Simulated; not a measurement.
**What do other settings change for twisted 1T-MgBr2 bilayer, 87.80° (78 atoms)?**

The cell holds 78 atoms: 26 Mg and 52 Br. Its edges and angles: a = 13.773 Å, b = 13.773 Å, c = 21.120 Å, α = 90.0°, β = 90.0°, γ = 120.0°. It derives from MgBr2 (1T-MgBr2). 1T-MgBr2 (a = 3.82 Å) under 1T-MgBr2 (a = 3.82 Å), bilayer, commensurate cell of 13 unit cells a layer, twist 87.80 deg; facing planes 3.12 Å apart; 12 Å of vacuum; layers as built, displaced by a Gaussian of 0.01 Å. Regions: layer 1, 39 atoms (13 Mg and 26 Br); layer 2, 39 atoms (13 Mg and 26 Br). Vacuum lies along c.

Geometry: as built.

Reference run: Kohn-Sham DFT, PBE+D4, PAW (set soft_2), plane waves, cutoff 420 eV, Γ point, fixed occupations.

- r.m.s. force component: 0.1161 eV/Å
- gap (highest filled to lowest empty level): 4.571 eV
- SCF cycles: 7
- time: 25 s on 8 threads of Intel Xeon Platinum 8375C at 2.90GHz (Ice Lake), shared host

Variants, in no order:
A. functional r2SCAN+D4 (500 eV)
B. support functions low
C. support functions high

**Question.** Rank the variants by how far their forces lie from the reference's, least first.

C, B, A.

```csv
variant,"Δ force, r.m.s. (meV/Å)",share of r.m.s. force (%)
C. support functions high,0.232,0.200
B. support functions low,0.406,0.350
A. functional r2SCAN+D4 (500 eV),41.3,35.6
```

[Logs are printed without paths, hosts, clocks, repeated set-up lines and the standing remarks that a program may print on its own settings, such as how far it seeks lower states.]

[Hosts, paths, dates, database ids (printed as entryN), source tags and the programs' standing remarks are cut or masked in the printed files.]
